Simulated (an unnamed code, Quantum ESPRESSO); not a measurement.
# Screening and band shifts of 1T-VO2, 1 layer, part 6 of 6

Aim: how 1T-VO2, 1 layer screens a field along its normal, and what the field does to its bands.

Quantum ESPRESSO 7.5; plane-wave DFT, LDA, GBRV ultrasoft pseudopotentials; geometry and cross-check by the unnamed code with PAW datasets.

So far. Step 14 (Density by pp.x): The density integrates to 25.000 electrons, as the 25 of the input ask. Step 19 (Cross-check with the unnamed code: field 0.1 V/Å): At 0.1 V/Å the unnamed code's dipole is 0.0122 e Å against 0.0123 from pw.x, under another functional.

### Step 22. Self-consistent run, with mixing_mode = local-TF, mixing_beta = 0.5, electron_maxstep = 80 and nosym = True

A sensitivity test on the input.

Level of this step: plane-wave DFT, LDA, GBRV ultrasoft pseudopotentials (Quantum ESPRESSO 7.5).

Input file f1.w0.in:

```
&control
  prefix = 'f1.w0'
  outdir = './out'
  pseudo_dir = './pseudo'
  calculation = 'scf'
  tprnfor = .true.
  tefield = .true.
  dipfield = .true.
/
&system
  ibrav = 0
  nat = 3
  ntyp = 2
  ecutwfc = 40
  ecutrho = 200
  occupations = 'smearing'
  smearing = 'fd'
  degauss = 0.004
  edir = 3
  emaxpos = 0.97
  eopreg = 0.04
  eamp = 0.00194469
  nosym = .true.
  nspin = 2
  starting_magnetization(2) = 0.17
/
&electrons
  conv_thr = 1e-09
  mixing_beta = 0.5
  electron_maxstep = 80
  mixing_mode = 'local-TF'
/
ATOMIC_SPECIES
  O   15.9990  o_lda_v1.2.uspp.F.UPF
  V   50.9415  v_lda_v1.4.uspp.F.UPF
CELL_PARAMETERS angstrom
  2.88449999302507 -0.00000000000000 -0.00000000000000
  -1.44224999651254 2.49805027117575 -0.00000000000000
  -0.00000000000000 -0.00000000000000 19.28155417720000
ATOMIC_POSITIONS crystal
  O   0.666666666667 0.333333333333 0.448355595993
  V   0.000000000000 -0.000000000000 0.500000002581
  O   0.333333333333 0.666666666667 0.551644401427
K_POINTS automatic
  12 12 1 0 0 0
```

The run is started by

```console
$ OMP_NUM_THREADS=1 mpirun -n 4 pw.x -nk 4 -in f1.w0.in > f1.w0.out
```

Output:

```text
[banner, memory and clock lines left out]
Program PWSCF v.7.5 starts
[citation notice left out]

[...]
bravais-lattice index     =            0
     lattice parameter (alat)  =       5.4509  a.u.
     unit-cell volume          =     937.5844 (a.u.)^3
     number of atoms/cell      =            3
     number of atomic types    =            2
     number of electrons       =        25.00
     number of Kohn-Sham states=           17
     kinetic-energy cutoff     =      40.0000  Ry
     charge density cutoff     =     200.0000  Ry
     scf convergence threshold =      1.0E-09
     mixing beta               =       0.5000
     number of iterations used =            8  local-TF  mixing
     Exchange-correlation=  SLA  PZ   NOGX NOGC
                           (   1   1   0   0   0   0   0)

[...]
PseudoPot. # 1 for O  read from file:
     ./pseudo/o_lda_v1.2.uspp.F.UPF
     Pseudo is Ultrasoft + core correction, Zval =  6.0
     Generated by new atomic code, or converted to UPF format
     Using radial grid of  737 points,  5 beta functions with:
                l(1) =   0
                l(2) =   0
                l(3) =   1
                l(4) =   1
                l(5) =   2
     Q(r) pseudized with  8 coefficients,  rinner =    0.900   0.900   0.900
                                                       0.900   0.900

     PseudoPot. # 2 for V  read from file:
     ./pseudo/v_lda_v1.4.uspp.F.UPF
     Pseudo is Ultrasoft + core correction, Zval = 13.0
     Generated by new atomic code, or converted to UPF format
     Using radial grid of  853 points,  6 beta functions with:
                l(1) =   0
                l(2) =   0
                l(3) =   1
                l(4) =   1
                l(5) =   2
                l(6) =   2
     Q(r) pseudized with  8 coefficients,  rinner =    1.100   1.100   1.100
                                                       1.100   1.100

     atomic species   valence    mass     pseudopotential
     O                 6.00    15.99900     O ( 1.00)
     V                13.00    50.94150     V ( 1.00)

     Starting magnetic structure
     atomic species   magnetization
     O               0.000
     V               0.170

     No symmetry found

[...]
number of k points=    74  Fermi-Dirac smearing, width (Ry)=  0.0040
[...]
Dense  grid:    44877 G-vectors     FFT dimensions: (  25,  25, 180)

     Smooth grid:    31803 G-vectors     FFT dimensions: (  24,  24, 150)

     Check: negative core charge=   -0.000002
     Generating pointlists ...
     new r_m :   0.2775 (alat units)  1.5125 (a.u.) for type    1
     new r_m :   0.2775 (alat units)  1.5125 (a.u.) for type    2

     Initial potential from superposition of free atoms

     starting charge      24.9990, renormalised to      25.0000

     negative rho (up, down):  8.315E-04 6.063E-04

     Adding external electric field

     Computed dipole along edir(3) :
        Dipole                0.0000 Ry au,          0.0000 Debye
        Dipole field          0.0000 Ry au,

        E field amplitude [Ha a.u.]:  1.9447E-03
        Potential amp.        0.1360 Ry
        Total length         34.9794 bohr

     Adding external electric field

     Computed dipole along edir(3) :
        Dipole                0.0000 Ry au,          0.0000 Debye
        Dipole field          0.0000 Ry au,

        E field amplitude [Ha a.u.]:  1.9447E-03
        Potential amp.        0.1360 Ry
        Total length         34.9794 bohr

     Starting wfcs are   18 randomized atomic wfcs

     Self-consistent Calculation

     iteration #  1     ecut=    40.00 Ry     beta= 0.50
     Davidson diagonalization with overlap
     ethr =  1.00E-02,  avg # of iterations =  2.0

     negative rho (up, down):  7.383E-04 1.067E-03

     Adding external electric field

     Computed dipole along edir(3) :
        Dipole                0.0011 Ry au,          0.0027 Debye
        Dipole field          0.0000 Ry au,

        E field amplitude [Ha a.u.]:  1.9447E-03
        Potential amp.        0.1350 Ry
        Total length         34.9794 bohr

     Adding external electric field

     Computed dipole along edir(3) :
        Dipole                0.0011 Ry au,          0.0027 Debye
        Dipole field          0.0000 Ry au,

        E field amplitude [Ha a.u.]:  1.9447E-03
        Potential amp.        0.1350 Ry
        Total length         34.9794 bohr

     total energy              =    -209.67775086 Ry
     estimated scf accuracy    <       1.32697807 Ry

     total magnetization       =     1.00 Bohr mag/cell
     absolute magnetization    =     1.06 Bohr mag/cell

     iteration #  2     ecut=    40.00 Ry     beta= 0.50
[...]
negative rho (up, down):  5.525E-04 1.279E-03

[...]
Dipole                0.0025 Ry au,          0.0064 Debye
[...]
E field amplitude [Ha a.u.]:  1.9447E-03
[...]
Dipole                0.0025 Ry au,          0.0064 Debye
[...]
E field amplitude [Ha a.u.]:  1.9447E-03
[...]
total energy              =    -209.84615922 Ry
     estimated scf accuracy    <       0.03652982 Ry

     total magnetization       =     1.00 Bohr mag/cell
     absolute magnetization    =     1.15 Bohr mag/cell

     iteration #  3     ecut=    40.00 Ry     beta= 0.50
[...]
negative rho (up, down):  3.696E-04 1.499E-03

[...]
Dipole                0.0057 Ry au,          0.0144 Debye
[...]
E field amplitude [Ha a.u.]:  1.9447E-03
[...]
Dipole                0.0057 Ry au,          0.0144 Debye
[...]
E field amplitude [Ha a.u.]:  1.9447E-03
[...]
total energy              =    -209.84779977 Ry
     estimated scf accuracy    <       0.01551637 Ry

     total magnetization       =     1.00 Bohr mag/cell
     absolute magnetization    =     1.12 Bohr mag/cell

     iteration #  4     ecut=    40.00 Ry     beta= 0.50
[...]
negative rho (up, down):  3.829E-04 1.507E-03

[...]
Dipole                0.0090 Ry au,          0.0229 Debye
[...]
E field amplitude [Ha a.u.]:  1.9447E-03
[...]
Dipole                0.0090 Ry au,          0.0229 Debye
[...]
E field amplitude [Ha a.u.]:  1.9447E-03
[...]
total energy              =    -209.84747835 Ry
     estimated scf accuracy    <       0.00385946 Ry

     total magnetization       =     1.00 Bohr mag/cell
     absolute magnetization    =     1.07 Bohr mag/cell

     iteration #  5     ecut=    40.00 Ry     beta= 0.50
[...]
negative rho (up, down):  4.535E-04 1.402E-03

[...]
Dipole                0.0144 Ry au,          0.0367 Debye
[...]
E field amplitude [Ha a.u.]:  1.9447E-03
[...]
Dipole                0.0144 Ry au,          0.0367 Debye
[...]
E field amplitude [Ha a.u.]:  1.9447E-03
[...]
total energy              =    -209.84715564 Ry
     estimated scf accuracy    <       0.00279988 Ry

     total magnetization       =     1.00 Bohr mag/cell
     absolute magnetization    =     1.06 Bohr mag/cell

     iteration #  6     ecut=    40.00 Ry     beta= 0.50
[...]
negative rho (up, down):  4.470E-04 1.425E-03

[...]
Dipole                0.0169 Ry au,          0.0429 Debye
[...]
E field amplitude [Ha a.u.]:  1.9447E-03
[...]
Dipole                0.0169 Ry au,          0.0429 Debye
[...]
E field amplitude [Ha a.u.]:  1.9447E-03
[...]
total energy              =    -209.84737121 Ry
     estimated scf accuracy    <       0.00162549 Ry

     total magnetization       =     1.00 Bohr mag/cell
     absolute magnetization    =     1.05 Bohr mag/cell

[...]
iteration # 15     ecut=    40.00 Ry     beta= 0.50
[...]
negative rho (up, down):  6.276E-04 1.686E-03

[...]
Dipole                0.0229 Ry au,          0.0583 Debye
[...]
E field amplitude [Ha a.u.]:  1.9447E-03
[...]
Dipole                0.0229 Ry au,          0.0583 Debye
[...]
E field amplitude [Ha a.u.]:  1.9447E-03
[...]
total energy              =    -209.84725639 Ry
     estimated scf accuracy    <       0.00000005 Ry

     total magnetization       =     1.00 Bohr mag/cell
     absolute magnetization    =     1.05 Bohr mag/cell

     iteration # 16     ecut=    40.00 Ry     beta= 0.50
[...]
negative rho (up, down):  6.228E-04 1.682E-03

[...]
Dipole                0.0231 Ry au,          0.0588 Debye
[...]
E field amplitude [Ha a.u.]:  1.9447E-03
[...]
Dipole                0.0231 Ry au,          0.0588 Debye
[...]
E field amplitude [Ha a.u.]:  1.9447E-03
[...]
total energy              =    -209.84725640 Ry
     estimated scf accuracy    <       0.00000001 Ry

     total magnetization       =     1.00 Bohr mag/cell
     absolute magnetization    =     1.05 Bohr mag/cell

     iteration # 17     ecut=    40.00 Ry     beta= 0.50
[...]
negative rho (up, down):  6.225E-04 1.682E-03

[...]
Dipole                0.0232 Ry au,          0.0589 Debye
[...]
E field amplitude [Ha a.u.]:  1.9447E-03
[...]
Dipole                0.0232 Ry au,          0.0589 Debye
[...]
E field amplitude [Ha a.u.]:  1.9447E-03
[...]
total energy              =    -209.84725640 Ry
     estimated scf accuracy    <          2.1E-09 Ry

     total magnetization       =     1.00 Bohr mag/cell
     absolute magnetization    =     1.05 Bohr mag/cell

     iteration # 18     ecut=    40.00 Ry     beta= 0.50
[...]
negative rho (up, down):  6.220E-04 1.681E-03

[...]
Dipole                0.0232 Ry au,          0.0589 Debye
[...]
E field amplitude [Ha a.u.]:  1.9447E-03
[...]
Dipole                0.0232 Ry au,          0.0589 Debye
[...]
E field amplitude [Ha a.u.]:  1.9447E-03
[...]
Magnetic moment per site  (integrated on atomic sphere of radius R)
     atom   1 (R=0.277)  charge=  5.3194  magn=  0.0007
     atom   2 (R=0.277)  charge=  9.5971  magn=  0.7643
     atom   3 (R=0.277)  charge=  5.3174  magn=  0.0007

[...]
End of self-consistent calculation

     Number of k-points >= 100: set verbosity='high' to print the bands.

     the Fermi energy is    -3.0846 ev

!    total energy              =    -209.84725640 Ry
     estimated scf accuracy    <          1.5E-10 Ry
     smearing contrib. (-TS)   =      -0.00125900 Ry
     internal energy E=F+TS    =    -209.84599740 Ry

     The total energy is F=E-TS. E is the sum of the following terms:
     one-electron contribution =   -1416.93189936 Ry
     hartree contribution      =     707.84691456 Ry
     xc contribution           =     -33.59538619 Ry
     ewald contribution        =     532.83445653 Ry
     electric field correction =      -0.00008295 Ry

     total magnetization       =     1.00 Bohr mag/cell
     absolute magnetization    =     1.05 Bohr mag/cell

     convergence has been achieved in  18 iterations

     negative rho (up, down):  6.220E-04 1.681E-03

     Forces acting on atoms (cartesian axes, Ry/au):

     atom    1 type  1   force =     0.00000000   -0.00000000    0.02791711
     atom    2 type  2   force =    -0.00000000    0.00000000    0.00212299
     atom    3 type  1   force =    -0.00000000    0.00000000   -0.03004010

     Total force =     0.041064     Total SCF correction =     0.000026

[...]
```

Hardware: 4 MPI ranks of Arm Neoverse V1, shared host.

Beside the run it was changed from:

```csv
quantity,this run,unchanged run,difference
dipole along the normal (e·Å),0.01226,0.01226,0
free energy (eV),-2855.117,-2855.117,0
SCF iterations,18,8,
```

The free energy moves by +0 meV an atom.

This run starts from superposed atoms, the unchanged one from a saved density, so their iteration counts don't compare.

The physical values in this table stay within 0.05 %.

### Step 23. By hand

α = Δp/E = (0.01226 − (0.00000)) e Å / 0.1 V/Å = 0.1226 e Å²/V; times e/(4πε₀) = 14.40 V Å this is 1.766 Å³. With A = 7.206 Å², 4πα/A = 3.079 Å.

### Step 24. What came out

| Quantity | Value |
| --- | --- |
| polarisability along the normal, a cell | 1.77 Å³ |
| sheet polarisability 4πα/A | 3.08 Å |
| dipole without a field | 0 e·Å |

The sheet answers a field with a polarisability of 1.77 Å³ a cell, or 4πα/A = 3.08 Å (LDA, GBRV ultrasoft). In pw.x the dipole follows the field linearly over the range tried. A perfect conductor 3.08 Å thick would screen alike; the outer atoms lie 1.99 Å apart. At 0.1 V/Å the sheet takes 0.308 eV off the potential drop. Quantum ESPRESSO and the unnamed code give 1.766 and 1.763 Å³ for the polarisability (pw.x from 0 and 0.1 V/Å, the unnamed code from ±0.1 V/Å, under PBE), which agree. The ions stay at their zero-field places, so this is the electrons' response alone. Without a field the sheet has no gap.

[Logs are printed without paths, hosts, clocks, repeated set-up lines and the standing remarks that a program may print on its own settings, such as how far it seeks lower states.]

[Hosts, paths, dates, database ids (printed as entryN), source tags and the programs' standing remarks are cut or masked in the printed files.]

[Maps of the electrostatic potential energy from the unnamed code leave out the sawtooth potential of an applied field or a dipole correction, so their vacuum need not be flat; planar profiles and work functions include it.]
